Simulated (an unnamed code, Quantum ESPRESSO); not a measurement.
## Mode couplings of ZrTi in the Bh ordering in a second program

Aim: mode couplings and λ of ZrTi in the Bh ordering by double-delta sums in Quantum ESPRESSO. The first relaxation steps of the session are not shown, so no cell shown is the starting entry, unless a step says so.

Main program and level: the unnamed code and Quantum ESPRESSO 7.5; DFT PBEsol, scalar-relativistic, plane waves, PAW, in the first sound run; inputs show where later runs differ.

The structure was built from a prototype and need not be the compound's stable phase.

### 1. The cell after earlier relaxation steps

The structure is hexagonal, space group P-6m2 (No. 187). Conventional cell: a = 3.059 Å, b = 3.059 Å, c = 4.858 Å, α = 90.00°, β = 90.00°, γ = 120.00°. Nearest to Ti lie 6 Zr at 3.00 Å and 6 Ti at 3.06 Å. Nearest to Zr lie 6 Ti at 3.00 Å and 6 Zr at 3.06 Å. Farther neighbours are not listed.

### 2. Tight relaxation

Residual forces and stress shift phonon frequencies, so the cell is relaxed again, with tight thresholds and the mesh and smearing of this input. Earlier relaxation steps are not shown.

Input file input.yaml:

```yaml
crystal:
  lattice:
    - [3.058942337, -2.8769e-06, 0.0]
    - [-1.5294686771, 2.649123211, 0.0]
    - [0.0, 0.0, 4.8584108723]
  atoms:
    - { symbol: Ti, position: [0.3333333333, 0.6666666667, 0.25] }
    - { symbol: Zr, position: [0.6666666667, 0.3333333333, 0.75] }
kpoints:
  mp_grid: { grid: [12, 12, 6] }
hamiltonian:
  xc: pbesol
scf:
  occupations: { method: methfessel_paxton, width: 0.2 }
output:
  forces: true
  stress: true
  eigenvalues: true
relax:
  adjacent_minimum: "off"
  f_tol: 0.001
  max_steps: 60
  cell: { stress_tol: 0.01 }
```

On the command line:

```console
$ dft run input.yaml --threads 4 --pin off --max-ram 8192MiB --backend cpu --events-out ev --progress --plain --runs-dir out
```

Numbers of over 12 decimals in the logs are rounded to 6 here.

Output:

```text
[the first part of the log is left out]
  E_xc         = -257.376431
  E_vxc        = -312.142191  (∫ρ·V_xc dr)
  E_paw        = -3922.789964  (= ΣΔE_a)
  E_vpaw       = -252.331474  (= ΣTr[D̂ρ^β])
  E_aug_tail   = 0.000145  (compensation charges beyond the density's cutoff)
  E_ewald      = -2217.824740
  E_core_change = 0.305105  (= ΣΔE_core)
  E_smearing   = 0.000612  (= −TS)
  E_closure    = 0.000000  (closes the sum)
  Σ components = -6602.377687   (vs F -6602.377687, Δ=0.00e0)
--- Forces (eV/Å), atoms counted from 1 ---
  atom   1  Ti     0.00000000    -0.00000000     0.00000000
  atom   2  Zr    -0.00000000     0.00000000     0.00000000
  max |Σ_I F_I| component: 1.84e-16 eV/Å
--- Stress (GPa, compression-positive) ---
        0.000001       0.000000       0.000000
        0.000000       0.000001       0.000000
        0.000000       0.000000      -0.000242
  P = ⅓ Tr σ = -0.0001 GPa (-0.001 kbar)
--- Band table (eV; the first three rows and the last of 76) ---
  k-point 0: bands = ["-42.5653", "-34.2615", "-19.0121", "-18.7207", "-18.7207", "-12.3861", "-11.7550", "-11.7550", "8.1812", "11.1394", "14.8549", "14.8549", "15.0082", "15.2794", "15.6166", "15.6166"]
  k-point 1: bands = ["-42.5652", "-34.2620", "-19.0060", "-18.7206", "-18.7206", "-12.3997", "-11.7553", "-11.7553", "8.4242", "11.0964", "14.7645", "14.7645", "14.8010", "14.9230", "15.3388", "15.3388"]
  k-point 2: bands = ["-42.5650", "-34.2630", "-18.9939", "-18.7204", "-18.7204", "-12.4269", "-11.7557", "-11.7557", "9.0967", "10.7939", "14.2243", "14.5051", "14.6872", "14.6872", "15.0256", "15.0256"]
  k-point 75: bands = ["-42.5148", "-34.0761", "-18.9498", "-18.9452", "-18.9403", "-12.5520", "-12.5408", "-12.2044", "12.4957", "12.5074", "13.0759", "13.1481", "13.9541", "14.1643", "15.8933", "15.9775"]
--- Relaxed structure (4 steps of the walk, 4 accepted, 1 SCFs on fresh bases) ---
  F+E_penalty+E_count = -6602.37768673 eV   max|allowed force component| = 1.298e-16 eV/Å   (the final SCF, on the basis selected at the relaxed cell)
  cell:  # Å, volume = 39.3634 Å³
    - [3.060042, -2.8778951039804484e-6, 0.0]
    - [-1.530019, 2.650076, 0.0]
    - [0.0, 0.0, 4.854080]
  atoms:
    - { symbol: Ti, position: [0.333333, 0.666667, 0.25] }
    - { symbol: Zr, position: [0.666667, 0.333333, 0.75] }
```

Run time: 5.6 s. Hardware: 4 threads of Arm Neoverse V2, shared host; peak memory 0.41 GiB.

Little changed from the start: no atom moved by 0.005 Å and no cell edge by 0.1 %.

This step gave:

* pressure: -7.98e-5 GPa
* volume per atom: 19.68 Å³
* metallic on mesh: yes
* gap on the k-mesh: 0 eV

The largest force is now zero by symmetry and the largest stress component 2.4e-4 GPa.

### 3. Ground state with pw.x

ph.x needs a tightly converged ground state on the same k mesh; the cell is that of the step before.

This step: DFT PBEsol, scalar-relativistic, plane waves, GBRV ultrasoft pseudopotentials (Quantum ESPRESSO 7.5).

Input file pw.in:

```
&CONTROL
  calculation = 'scf'
  prefix      = 'x'
  outdir      = './tmp'
  pseudo_dir  = './pseudo'
  tprnfor     = .true.
  tstress     = .true.
/
&SYSTEM
  ibrav       = 0
  nat         = 2
  ntyp        = 2
  ecutwfc     = 45.0
  ecutrho     = 360.0
  occupations = 'smearing'
  smearing    = 'gaussian'
  degauss     = 0.01469973
  nbnd        = 22
/
&ELECTRONS
  conv_thr    = 1.0d-11
  mixing_beta = 0.5
/
ATOMIC_SPECIES
 Ti     47.8670  Ti.upf
 Zr     91.2240  Zr.upf
CELL_PARAMETERS angstrom
     3.060042465   -0.000002878    0.000000000
    -1.530018740    2.650075950    0.000000000
     0.000000000    0.000000000    4.854080387
ATOMIC_POSITIONS crystal
 Ti     0.333333333   0.666666667   0.250000000
 Zr     0.666666667   0.333333333   0.750000000
K_POINTS automatic
 8 8 4 0 0 0
```

On the command line:

```console
$ OMP_NUM_THREADS=1 mpirun -n 4 pw.x -nk 4 -in pw.in > pw.x.log
```

Output:

```text
Program PWSCF v.7.5

     This program is part of the open-source Quantum ESPRESSO suite
     for quantum simulation of materials; please cite
         "P. Giannozzi et al., J. Phys.:Condens. Matter 21 395502 (2009);
         "P. Giannozzi et al., J. Phys.:Condens. Matter 29 465901 (2017);
         "P. Giannozzi et al., J. Chem. Phys. 152 154105 (2020);
     in publications or presentations arising from this work. More details at

     Message from routine setup:
     using ibrav=0 with symmetry is DISCOURAGED, use correct ibrav instead

     G-vector sticks info
     --------------------
     sticks:   dense  smooth     PW     G-vecs:    dense   smooth      PW
     Sum         835     421    121                30637    10827    1833

     Using Slab Decomposition

     bravais-lattice index     =            0
     lattice parameter (alat)  =       5.7826  a.u.
     unit-cell volume          =     265.6373 (a.u.)^3
     number of atoms/cell      =            2
     number of atomic types    =            2
     number of electrons       =        24.00
     number of Kohn-Sham states=           22
     kinetic-energy cutoff     =      45.0000  Ry
     charge density cutoff     =     360.0000  Ry
     scf convergence threshold =      1.0E-11
     mixing beta               =       0.5000
     number of iterations used =            8  plain     mixing
     Exchange-correlation= SLA  PW   PSX  PSC
                           (   1   4  10   8   0   0   0)

     celldm(1)=   5.782642  celldm(2)=   0.000000  celldm(3)=   0.000000
     celldm(4)=   0.000000  celldm(5)=   0.000000  celldm(6)=   0.000000

     crystal axes: (cart. coord. in units of alat)
               a(1) = (   1.000000  -0.000001   0.000000 )
               a(2) = (  -0.499999   0.866026   0.000000 )
               a(3) = (   0.000000   0.000000   1.586279 )

     reciprocal axes: (cart. coord. in units 2 pi/alat)
               b(1) = (  1.000001  0.577349 -0.000000 )
               b(2) = (  0.000001  1.154701 -0.000000 )
               b(3) = ( -0.000000 -0.000000  0.630406 )

     PseudoPot. # 1 for Ti read from file:
     ./pseudo/Ti.upf
     Pseudo is Ultrasoft + core correction, Zval = 12.0
     Using radial grid of  851 points,  6 beta functions with:
                l(1) =   0
                l(2) =   0
                l(3) =   1
                l(4) =   1
                l(5) =   2
                l(6) =   2
     Q(r) pseudized with  6 coefficients,  rinner =    1.000   1.000   1.000
                                                       1.000   1.000

     PseudoPot. # 2 for Zr read from file:
     ./pseudo/Zr.upf
     Pseudo is Ultrasoft + core correction, Zval = 12.0
     Using radial grid of  887 points,  6 beta functions with:
                l(1) =   0
                l(2) =   0
                l(3) =   1
                l(4) =   1
                l(5) =   2
                l(6) =   2
     Q(r) pseudized with  6 coefficients,  rinner =    1.200   1.200   1.200
                                                       1.200   1.200

     atomic species   valence    mass     pseudopotential
     Ti               12.00    47.86700     Ti( 1.00)
     Zr               12.00    91.22400     Zr( 1.00)

      6 Sym. Ops. (no inversion) found ( 3 have fractional translation)

   Cartesian axes

     site n.     atom                  positions (alat units)
         1        Ti     tau(   1) = (   0.0000005   0.5773503   0.3965697  )
         2        Zr     tau(   2) = (   0.5000003   0.2886747   1.1897091  )

     number of k points=    36  Gaussian smearing, width (Ry)=  0.0147
                       cart. coord. in units 2pi/alat
        k(    1) = (   0.0000000   0.0000000   0.0000000), wk =   0.0078125
        k(    2) = (   0.0000000   0.0000000   0.1576016), wk =   0.0156250
        k(    3) = (   0.0000000   0.0000000  -0.3152031), wk =   0.0078125
        k(    4) = (   0.0000001   0.1443376   0.0000000), wk =   0.0468750
        k(    5) = (   0.0000001   0.1443376   0.1576016), wk =   0.0937500
        k(    6) = (   0.0000001   0.1443376  -0.3152031), wk =   0.0468750
        k(    7) = (   0.0000003   0.2886751   0.0000000), wk =   0.0468750
        k(    8) = (   0.0000003   0.2886751   0.1576016), wk =   0.0937500
        k(    9) = (   0.0000003   0.2886751  -0.3152031), wk =   0.0468750
        k(   10) = (   0.0000004   0.4330127   0.0000000), wk =   0.0468750
        k(   11) = (   0.0000004   0.4330127   0.1576016), wk =   0.0937500
        k(   12) = (   0.0000004   0.4330127  -0.3152031), wk =   0.0468750
        k(   13) = (  -0.0000005  -0.5773503   0.0000000), wk =   0.0234375
        k(   14) = (  -0.0000005  -0.5773503   0.1576016), wk =   0.0468750
        k(   15) = (  -0.0000005  -0.5773503  -0.3152031), wk =   0.0234375
        k(   16) = (   0.1250002   0.2165062   0.0000000), wk =   0.0468750
[...]
k(   29) = (   0.1249997  -0.3608440   0.1576016), wk =   0.0937500
        k(   30) = (   0.1249997  -0.3608440  -0.3152031), wk =   0.0468750
        k(   31) = (   0.2500004   0.4330125   0.0000000), wk =   0.0468750
        k(   32) = (   0.2500004   0.4330125   0.1576016), wk =   0.0937500
        k(   33) = (   0.2500004   0.4330125  -0.3152031), wk =   0.0468750
        k(   34) = (   0.2500005   0.5773500   0.0000000), wk =   0.0468750
        k(   35) = (   0.2500005   0.5773500   0.1576016), wk =   0.0937500
        k(   36) = (   0.2500005   0.5773500  -0.3152031), wk =   0.0468750

     Dense  grid:    30637 G-vectors     FFT dimensions: (  36,  36,  60)

     Smooth grid:    10827 G-vectors     FFT dimensions: (  25,  25,  40)

     Check: negative core charge=   -0.000010

     Initial potential from superposition of free atoms

     starting charge      22.9980, renormalised to      24.0000

     negative rho (up, down):  6.475E-02 0.000E+00
     Starting wfcs are   23 randomized atomic wfcs

     Self-consistent Calculation

     iteration #  1     ecut=    45.00 Ry     beta= 0.50
     Davidson diagonalization with overlap
     ethr =  1.00E-02,  avg # of iterations =  4.8

     negative rho (up, down):  6.264E-02 0.000E+00

     total energy              =    -216.92749086 Ry
     estimated scf accuracy    <       2.40734308 Ry

     iteration #  2     ecut=    45.00 Ry     beta= 0.50
     Davidson diagonalization with overlap
     ethr =  1.00E-02,  avg # of iterations =  2.6

     negative rho (up, down):  6.207E-02 0.000E+00

     total energy              =    -217.63714054 Ry
[...]
total energy              =    -218.26737686 Ry
     estimated scf accuracy    <       0.00000003 Ry

     iteration # 14     ecut=    45.00 Ry     beta= 0.50
     Davidson diagonalization with overlap
     ethr =  4.26E-11,  avg # of iterations =  1.9

     negative rho (up, down):  6.266E-02 0.000E+00

     total energy              =    -218.26737687 Ry
     estimated scf accuracy    <          3.8E-11 Ry

     iteration # 15     ecut=    45.00 Ry     beta= 0.50
     Davidson diagonalization with overlap
     ethr =  1.58E-13,  avg # of iterations =  3.3

     negative rho (up, down):  6.266E-02 0.000E+00

     End of self-consistent calculation

          k = 0.0000 0.0000 0.0000 (  1387 PWs)   bands (ev):

   -42.4702 -34.1753 -18.9064 -18.6248 -18.6248 -12.2949 -11.6712 -11.6712
     8.2778  11.2405  14.9537  14.9537  15.1146  15.3797  15.7165  15.7165
    15.8225  15.8225  18.6608  18.6608  23.5408  25.8630

          k = 0.0000 0.0000 0.1576 (  1352 PWs)   bands (ev):

   -42.4700 -34.1763 -18.8942 -18.6246 -18.6246 -12.3221 -11.6717 -11.6717
     8.8118  11.0984  14.5940  14.8096  14.8096  14.8183  15.2813  15.2813
    16.4975  16.4975  18.6959  18.6959  24.7183  25.6746

          k = 0.0000 0.0000-0.3152 (  1340 PWs)   bands (ev):

   -42.4699 -34.1773 -18.8821 -18.6245 -18.6245 -12.3493 -11.6721 -11.6721
    10.0130  10.2189  14.2015  14.3143  14.8469  14.8469  14.9102  14.9102
    17.0205  17.0205  18.6265  18.6265  25.5119  25.5272

          k = 0.0000 0.1443 0.0000 (  1367 PWs)   bands (ev):

   -42.4637 -34.1517 -18.8967 -18.6720 -18.6360 -12.2737 -11.8482 -11.7101
     8.7237  11.6329  14.3406  14.5409  15.2475  15.2503  15.6121  15.6917
    15.7047  16.1459  18.7270  19.6408  23.4697  26.8996

          k = 0.0000 0.1443 0.1576 (  1352 PWs)   bands (ev):

   -42.4635 -34.1525 -18.8866 -18.6724 -18.6357 -12.2963 -11.8471 -11.7107
     9.2309  11.5090  13.8954  14.4138  14.7815  15.0466  15.3454  15.5008
    16.5001  16.5919  18.6529  19.0334  24.9434  26.6061

          k = 0.0000 0.1443-0.3152 (  1340 PWs)   bands (ev):

   -42.4634 -34.1534 -18.8765 -18.6728 -18.6355 -12.3187 -11.8462 -11.7114
    10.4820  10.5011  13.8989  13.9778  14.7839  14.8382  15.0756  15.1818
    17.0874  17.1508  18.4277  18.5470  25.9962  26.6822

          k = 0.0000 0.2887 0.0000 (  1351 PWs)   bands (ev):

   -42.4479 -34.0941 -18.8732 -18.7846 -18.6627 -12.2583 -12.2220 -11.8026
     9.8646  12.2401  13.2878  13.7232  14.8975  15.1719  15.3346  15.9836
    16.4666  17.4185  18.8280  21.4007  23.1337  25.6761

          k = 0.0000 0.2887 0.1576 (  1349 PWs)   bands (ev):

   -42.4478 -34.0946 -18.8684 -18.7861 -18.6624 -12.2577 -12.2299 -11.8037
    10.2369  12.1913  13.0149  13.8612  14.5338  15.2516  15.2806  15.9694
    16.8627  17.4446  18.5820  19.7470  24.5840  26.4947

          k = 0.0000 0.2887-0.3152 (  1354 PWs)   bands (ev):

[...]
17.6564  17.9027  17.9849  18.3472  25.9664  27.1378

          k = 0.0000 0.4330 0.0000 (  1358 PWs)   bands (ev):

[...]
17.8446  18.8770  19.2388  22.2414  22.9066  23.7245

          k = 0.0000 0.4330 0.1576 (  1354 PWs)   bands (ev):

[...]
17.7798  18.1022  19.4108  20.2358  23.1979  25.5597

          k = 0.0000 0.4330-0.3152 (  1356 PWs)   bands (ev):

[...]
17.5565  18.1389  18.5709  19.4342  23.9826  25.7198

          k =-0.0000-0.5774 0.0000 (  1352 PWs)   bands (ev):

[...]
18.8238  18.8873  20.4095  21.4215  23.4293  23.4297

          k =-0.0000-0.5774 0.1576 (  1358 PWs)   bands (ev):

[...]
17.9989  18.4058  20.3069  20.4178  22.9908  24.4014

          k =-0.0000-0.5774-0.3152 (  1348 PWs)   bands (ev):

[...]
17.3285  18.0558  19.3013  20.4214  22.9553  24.6621

          k = 0.1250 0.2165 0.0000 (  1354 PWs)   bands (ev):

[...]
16.0126  17.1572  18.6943  21.0128  23.2877  26.9155

          k = 0.1250 0.2165 0.1576 (  1348 PWs)   bands (ev):

[...]
k = 0.1250 0.2165-0.3152 (  1342 PWs)   bands (ev):

[...]
k = 0.1250 0.3608 0.0000 (  1352 PWs)   bands (ev):

[...]
k = 0.1250 0.3608 0.1576 (  1353 PWs)   bands (ev):

[...]
k = 0.1250 0.3608-0.3152 (  1360 PWs)   bands (ev):

[...]
k = 0.1250 0.5052 0.0000 (  1351 PWs)   bands (ev):

[...]
k = 0.1250 0.5052 0.1576 (  1357 PWs)   bands (ev):

[...]
k = 0.1250 0.5052-0.3152 (  1356 PWs)   bands (ev):

[...]
k = 0.1250-0.5052 0.0000 (  1351 PWs)   bands (ev):

[...]
k = 0.1250-0.5052 0.1576 (  1357 PWs)   bands (ev):

[...]
k = 0.1250-0.5052-0.3152 (  1356 PWs)   bands (ev):

[...]
k = 0.1250-0.3608 0.0000 (  1352 PWs)   bands (ev):

[...]
k = 0.1250-0.3608 0.1576 (  1353 PWs)   bands (ev):

[...]
k = 0.1250-0.3608-0.3152 (  1360 PWs)   bands (ev):

[...]
k = 0.2500 0.4330 0.0000 (  1362 PWs)   bands (ev):

[...]
k = 0.2500 0.4330 0.1576 (  1355 PWs)   bands (ev):

[...]
17.3736  18.0749  20.4721  21.2353  23.3906  23.9961

          k = 0.2500 0.4330-0.3152 (  1354 PWs)   bands (ev):

   -42.4253 -34.0113 -18.8866 -18.8443 -18.7622 -12.5844 -12.1616 -12.1398
    11.7697  12.4578  13.5673  13.6066  13.9398  14.3666  15.6940  16.0307
    17.7275  18.6316  18.9951  21.3442  24.3017  24.9577

          k = 0.2500 0.5774 0.0000 (  1356 PWs)   bands (ev):

   -42.4207 -33.9941 -18.8843 -18.8333 -18.7995 -12.6032 -12.2987 -12.1310
    12.2063  12.5533  12.7053  13.2349  14.2550  14.6466  15.7989  17.5322
    17.9324  18.1616  20.2694  21.3159  21.6315  25.7428

          k = 0.2500 0.5774 0.1576 (  1366 PWs)   bands (ev):

   -42.4207 -33.9939 -18.8866 -18.8368 -18.8003 -12.5983 -12.2974 -12.1245
    12.1005  12.7547  13.0062  13.1070  14.2270  14.4890  15.8214  17.0879
    17.5479  18.2763  20.5537  21.4230  22.5568  24.2691

          k = 0.2500 0.5774-0.3152 (  1352 PWs)   bands (ev):

   -42.4207 -33.9938 -18.8889 -18.8403 -18.8009 -12.5936 -12.2959 -12.1181
    12.0629  12.6783  13.2073  13.5856  14.0176  14.2644  16.0885  16.1318
    17.4717  18.7231  19.9021  22.6029  23.0650  23.7884

     the Fermi energy is    14.1981 ev

!    total energy              =    -218.26737687 Ry
     estimated scf accuracy    <          2.6E-12 Ry
     smearing contrib. (-TS)   =      -0.00268460 Ry
     internal energy E=F+TS    =    -218.26469227 Ry

     The total energy is F=E-TS. E is the sum of the following terms:
     one-electron contribution =     -57.52608049 Ry
     hartree contribution      =      37.83712855 Ry
     xc contribution           =     -35.56862852 Ry
     ewald contribution        =    -163.00711181 Ry

     convergence has been achieved in  15 iterations

     negative rho (up, down):  6.266E-02 0.000E+00

     Forces acting on atoms (cartesian axes, Ry/au):

     atom    1 type  1   force =     0.00000000    0.00000000   -0.00000000
     atom    2 type  2   force =     0.00000000    0.00000000    0.00000000

     Total force =     0.000000     Total SCF correction =     0.000000

     Computing stress (Cartesian axis) and pressure

     negative rho (up, down):  6.266E-02 0.000E+00
          total   stress  (Ry/bohr**3)                   (kbar)     P=        0.06
   0.00000577  -0.00000000   0.00000000            0.85       -0.00        0.00
  -0.00000000   0.00000577   0.00000000           -0.00        0.85        0.00
   0.00000000   0.00000000  -0.00001033            0.00        0.00       -1.52

     Writing all to output data dir ./tmp/x.save/ :
     XML data file, charge density, pseudopotentials, collected wavefunctions

   JOB DONE.
```

This step gave:

- pressure: 0.006000 GPa

With these potentials, mesh and smearing the cell is at 0.0060 GPa.

(Part 1 of 4 ends here.)

[Logs are printed without paths, hosts, clocks, repeated set-up lines and the standing remarks that a program may print on its own settings, such as how far it seeks lower states.]

[Hosts, paths, dates, database ids (printed as entryN), source tags and the programs' standing remarks are cut or masked in the printed files.]
